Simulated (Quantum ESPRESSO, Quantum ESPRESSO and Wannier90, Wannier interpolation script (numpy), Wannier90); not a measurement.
# Turning the moments of 1T OsCl2 monolayer

Aim: see how the Hall vector of 1T OsCl2 monolayer follows the direction of the moments.

Program: Quantum ESPRESSO and Wannier90. Level of theory: PBE, plane waves, spinors with spin–orbit coupling; Wannier interpolation. Results are calculated unless marked as measured.

This is a report of a sequence of runs, with most program output left out.

## (1) The structure

The cell holds 3 atoms: 1 Os and 2 Cl. Its edges and angles: a = 3.375 Å, b = 3.375 Å, c = 15.840 Å, α = 90.0°, β = 90.0°, γ = 120.0°. own sheet built from covalent radii, 13 A of vacuum; start for a relaxation. Vacuum lies along c.

 

## (2) Coarse relaxation

The built sheet is only a guess, so atoms and in-plane cell are relaxed first, cheaply: no spin–orbit coupling and a coarse mesh. The height of the cell is held.

Contents of relax.in:

```
&control
  calculation = 'vc-relax', prefix = 'w', outdir = './tmp', pseudo_dir = './pseudo', forc_conv_thr = 2e-03, etot_conv_thr = 1e-5, nstep = 45
/
&system
  ibrav = 0, nat = 3, ntyp = 2
  ecutwfc = 67
  occupations = 'smearing', smearing = 'fd', degauss = 0.003675
  nspin = 2
  starting_magnetization(1) = 0.188
/
&electrons
  conv_thr = 1e-09, mixing_beta = 0.4, electron_maxstep = 100
/
&ions
/
&cell
  cell_dofree = '2Dxy', press_conv_thr = 2.0
/
CELL_PARAMETERS angstrom
 3.3751200000 0.0000000000 0.0000000000
 -1.6875600000 2.9229400000 0.0000000000
 0.0000000000 0.0000000000 15.8400000000
ATOMIC_SPECIES
 Os 1.0 Os.upf
 Cl 1.0 Cl.upf
ATOMIC_POSITIONS crystal
 Os 0.0000000000 0.0000000000 0.5000000000
 Cl 0.3333333300 0.6666666700 0.5896111500
 Cl 0.6666666700 0.3333333300 0.4103888500
K_POINTS automatic
 6 6 1 0 0 0
```

On the command line:

```bash
$ OMP_NUM_THREADS=1 mpirun -n 4 pw.x -nk 4 -in relax.in > relax.out
```

It took 2.5 min on 4 MPI ranks of Arm Neoverse V2, shared host; 9.9 min of CPU time.

Over 10 geometries the lattice constant goes from 3.375 to 3.635 Å and the thickness between the outer atoms from 2.84 to 2.34 Å; the total force ends at 0.018 eV/Å.

## (3) Relaxation

A finer mesh and a tighter force limit carry the relaxation on; a new start also renews the basis for the changed cell.

Contents of relax.in:

```
&control
  calculation = 'vc-relax', prefix = 'w', outdir = './tmp', pseudo_dir = './pseudo', forc_conv_thr = 4e-04, etot_conv_thr = 1e-5, nstep = 45
/
&system
  ibrav = 0, nat = 3, ntyp = 2
  ecutwfc = 67
  occupations = 'smearing', smearing = 'fd', degauss = 0.003675
  nspin = 2
  starting_magnetization(1) = 0.188
/
&electrons
  conv_thr = 1e-09, mixing_beta = 0.4, electron_maxstep = 100
/
&ions
/
&cell
  cell_dofree = '2Dxy', press_conv_thr = 0.5
/
CELL_PARAMETERS angstrom
 3.6345222093 0.0000000000 0.0000000000
 -1.8172611047 3.1475885639 0.0000000000
 0.0000000000 0.0000000000 15.8400000000
ATOMIC_SPECIES
 Os 1.0 Os.upf
 Cl 1.0 Cl.upf
ATOMIC_POSITIONS crystal
 Os -0.0000000000 0.0000000000 0.5000000000
 Cl 0.3333333333 0.6666666667 0.5738634887
 Cl 0.6666666667 0.3333333333 0.4261365113
K_POINTS automatic
 7 7 1 0 0 0
```

It took 2.2 min on 4 MPI ranks.

Over 9 geometries the lattice constant goes from 3.635 to 3.650 Å and the thickness between the outer atoms from 2.34 to 2.33 Å; the total force ends at 0.0052 eV/Å.

## (4) Self-consistent run, Quantum ESPRESSO

Without spin–orbit coupling the anomalous Hall conductivity of a collinear magnet vanishes, so the run uses two-component states. It also sets the energy scale for the windows of the Wannier step. With the coupling on, the direction of the moments lowers the symmetry and decides which components may be finite.

Starting order: parallel moments, majority spin along (0.00, 0.00, 1.00).

Contents of scf.in:

```
&control
  calculation = 'scf', prefix = 'w', outdir = './tmp', pseudo_dir = './pseudo'
/
&system
  ibrav = 0, nat = 3, ntyp = 2
  ecutwfc = 63
  occupations = 'smearing', smearing = 'fd', degauss = 0.003675
  nbnd = 39
  noncolin = .true., lspinorb = .true.
  starting_magnetization(1) = 0.188, angle1(1) = 0.0000, angle2(1) = 0.0000
/
&electrons
  conv_thr = 1e-09, mixing_beta = 0.7, mixing_mode = 'plain', electron_maxstep = 100
/
CELL_PARAMETERS angstrom
 3.65023788 0.00000000 0.00000000
 -1.82511894 3.16119874 0.00000000
 0.00000000 0.00000000 15.84000000
ATOMIC_SPECIES
 Os 1.0 Os.upf
 Cl 1.0 Cl.upf
ATOMIC_POSITIONS crystal
 Os -0.00000000 -0.00000000 0.50000000
 Cl 0.33333333 0.66666667 0.57347765
 Cl 0.66666667 0.33333333 0.42652235
K_POINTS automatic
 9 9 1 0 0 0
```

On the command line:

```bash
$ OMP_NUM_THREADS=1 mpirun -n 4 pw.x -nk 4 -in scf.in > scf.out
```

Run time: 73 s. Hardware: 4 MPI ranks.

Read from the output:

| Quantity | Value |
| --- | --- |
| Fermi energy | 0.9752 eV |
| magnetization | 0, 0, 0 μB |
| absolute magnetization | 0 μB |

The moments are lost.

## (5) States on the Wannier mesh

This interface needs every point of a uniform mesh, without symmetry, and many empty states for the outer window.

Contents of nscf.in:

```
&control
  calculation = 'nscf', prefix = 'w', outdir = './tmp', pseudo_dir = './pseudo', verbosity = 'low'
/
&system
  ibrav = 0, nat = 3, ntyp = 2
  ecutwfc = 63
  occupations = 'smearing', smearing = 'fd', degauss = 0.003675
  nbnd = 102
  noncolin = .true., lspinorb = .true.
  starting_magnetization(1) = 0.188, angle1(1) = 0.0000, angle2(1) = 0.0000
  nosym = .true., noinv = .true.
/
&electrons
  conv_thr = 1e-09, mixing_beta = 0.7, mixing_mode = 'plain', electron_maxstep = 100, diago_full_acc = .true.
/
CELL_PARAMETERS angstrom
 3.65023788 0.00000000 0.00000000
 -1.82511894 3.16119874 0.00000000
 0.00000000 0.00000000 15.84000000
ATOMIC_SPECIES
 Os 1.0 Os.upf
 Cl 1.0 Cl.upf
ATOMIC_POSITIONS crystal
 Os -0.00000000 -0.00000000 0.50000000
 Cl 0.33333333 0.66666667 0.57347765
 Cl 0.66666667 0.33333333 0.42652235
K_POINTS crystal
16
 0.0000000000 0.0000000000 0.0000000000 0.06250000
 0.0000000000 0.2500000000 0.0000000000 0.06250000
 0.0000000000 0.5000000000 0.0000000000 0.06250000
 ... (the rest of the uniform mesh)
```

On the command line:

```bash
$ OMP_NUM_THREADS=1 mpirun -n 4 pw.x -nk 4 -in nscf.in > nscf.out
```

Run time: 3.8 min. Hardware: 4 MPI ranks; 15 min of CPU time.

## (6) Overlaps, projections and spin matrices

Overlaps between neighbouring points give spreads and the position operator; the spin matrices serve the spin current.

Contents of pw2wan.in:

```
&inputpp
  outdir = './tmp', prefix = 'w', seedname = 'w'
  write_mmn = .true., write_amn = .true., write_spn = .true., spn_formatted = .true.
/
```

On the command line:

```bash
$ OMP_NUM_THREADS=1 mpirun -n 4 pw2wannier90.x -in pw2wan.in > pw2wannier90.out
```

The job ended after 27 s (4 MPI ranks; 1.8 min of CPU time).

## (7) Subspace and localisation

Wannier90 first disentangles the subspace, then fixes the gauge.

Contents of w.win:

```
num_wann = 28
num_bands = 94
exclude_bands = 1-8
dis_win_max = 18.93
dis_froz_max = 4.17
dis_num_iter = 200
dis_conv_tol = 1e-7
dis_mix_ratio = 0.8
num_iter = 200
conv_tol = 1e-6
conv_window = 4
num_print_cycles = 50
guiding_centres = true
spinors = true
spn_formatted = true
write_u_matrices = true
begin projections
f=-0.000000,-0.000000,0.500000:s;d
f=0.333333,0.666667,0.573478:s;p
f=0.666667,0.333333,0.426522:s;p
end projections
begin unit_cell_cart
ang
 3.65023788 0.00000000 0.00000000
 -1.82511894 3.16119874 0.00000000
 0.00000000 0.00000000 15.84000000
end unit_cell_cart
begin atoms_frac
Os -0.00000000 -0.00000000 0.50000000
Cl 0.33333333 0.66666667 0.57347765
Cl 0.66666667 0.33333333 0.42652235
end atoms_frac
mp_grid = 4 4 1
begin kpoints
 0.0000000000 0.0000000000 0.0000000000
 0.0000000000 0.2500000000 0.0000000000
 0.0000000000 0.5000000000 0.0000000000
 ... (the rest of the uniform mesh)
end kpoints
```

On the command line:

```bash
$ OMP_NUM_THREADS=1 mpirun -n 4 wannier90.x w > wannier90.out
```

This step gave:

```yaml
gauge_invariant_spread: 29.85 Å²
diagonal_spread: 0.01016 Å²
off_diagonal_spread: 4.500 Å²
total_spread: 34.37 Å²
```

## (8) Berry-phase sums

The spin Berry curvature peaks sharply where spin–orbit coupling splits states near the Fermi energy, so the sum is repeated on finer meshes, and a temperature smooths the occupation step.

A script takes Wannier90's subspace and gauge as they are, with no iterations of its own, and reads the exact spin matrices. Pairs of states closer than 0.02 eV are damped in the spin and orbital sums (the key broadening serves the optics alone). Meshes are rounded to multiples of the Wannier mesh, and the results are averaged over the point group, which imposes its zeros and equalities. The cell holds 15.8 Å along the normal, vacuum included. Logs give S/cm of that cell; tables and results give the sheet's conductance, and components with a current or field along the normal have no meaning. The axis is that of the majority spin, which the programs print as a positive magnetization.

Contents of berry.in:

```
seed = w
model = wannier90
reduce_mesh = true
fermi_energy = 0.96305
temperature = 100
threads = 4
meshes = 52 52 1  112 112 1  164 164 1
outer_window = -18.15 18.93
frozen_window = -18.15 4.17
broadening = 0.05
filled_bands = 22
```

On the command line:

```bash
$ python berry.py berry.in
```

Elapsed: 3.8 s, on 4 threads; peak memory 0.15 GiB; 11 s of CPU time.

The model could not be held against a path, so its sums are not taken as properties.

Numbers from this step:

```yaml
least_singular_value_of_the_projections: 0.2298
```

## (9) SCF on spinors, Quantum ESPRESSO

The moments are set along another axis, and the chain is run anew.

Starting order: parallel moments, majority spin along (1.00, 0.00, 0.00).

Changes to scf.in since step 4:

```diff
@@ -9,3 +9,3 @@
   noncolin = .true., lspinorb = .true.
-  starting_magnetization(1) = 0.188, angle1(1) = 0.0000, angle2(1) = 0.0000
+  starting_magnetization(1) = 0.188, angle1(1) = 90.0000, angle2(1) = 0.0000
 /
```

On the command line:

```bash
$ OMP_NUM_THREADS=1 mpirun -n 4 pw.x -nk 4 -in scf.in > scf.out
```

Run time: 2.3 min. Hardware: 4 MPI ranks.

This step gave:

```yaml
fermi_energy: 0.9752 eV
magnetization: 0, 0, 0 μB
absolute_magnetization: 0 μB
```

The moments are lost.

## (10) Subspace and localisation

Wannier90 is run for this member, with up to 200 localisation steps.

w.win is that of step 7.

On the command line:

```bash
$ OMP_NUM_THREADS=1 mpirun -n 4 wannier90.x w > wannier90.out
```

Read from the output:

| Item | Value |
| --- | --- |
| gauge-invariant spread | 29.85 Å² |
| diagonal spread | 0.01015 Å² |
| off-diagonal spread | 4.500 Å² |
| total spread | 34.36 Å² |

## (11) Interpolation on dense meshes

The same sums are made on Wannier90's model.

Changes to berry.in since step 8:

```diff
@@ -3,3 +3,3 @@
 reduce_mesh = true
-fermi_energy = 0.96305
+fermi_energy = 0.96313
 temperature = 100
```

On the command line:

```bash
$ python berry.py berry.in
```

Elapsed: 3.7 s, on 4 threads; peak memory 0.15 GiB.

The model could not be held against a path, so its sums are not taken as properties.

Read from the output:

```
least singular value of the projections : 0.2298
```

## (12) Results

```json
{"comparison": "none obtained"}
```

**Reading.** Fewer than two runs gave values that stand (spin along (0.00, 0.00, 1.00): the model could not be checked on a path and spin along (1.00, 0.00, 0.00): the model could not be checked on a path), so the series gives no comparison.

[Logs and program files are shortened in this print: banners, set-up blocks, solver, clock and traceback lines can be left out without a mark of their own.]

[Logs are printed without paths, hosts, clocks, repeated set-up lines and the standing remarks that a program may print on its own settings, such as how far it seeks lower states.]

[Hosts, paths, dates, database ids (printed as entryN), source tags and the programs' standing remarks are cut or masked in the printed files.]

[Where a cell is said to come from a database of computed structures, the database is the Materials Project.]

[Lattice constants of own cells that a recipe calls measured were typed without a cited source.]

[This study's Quantum ESPRESSO runs used version 7.5.]
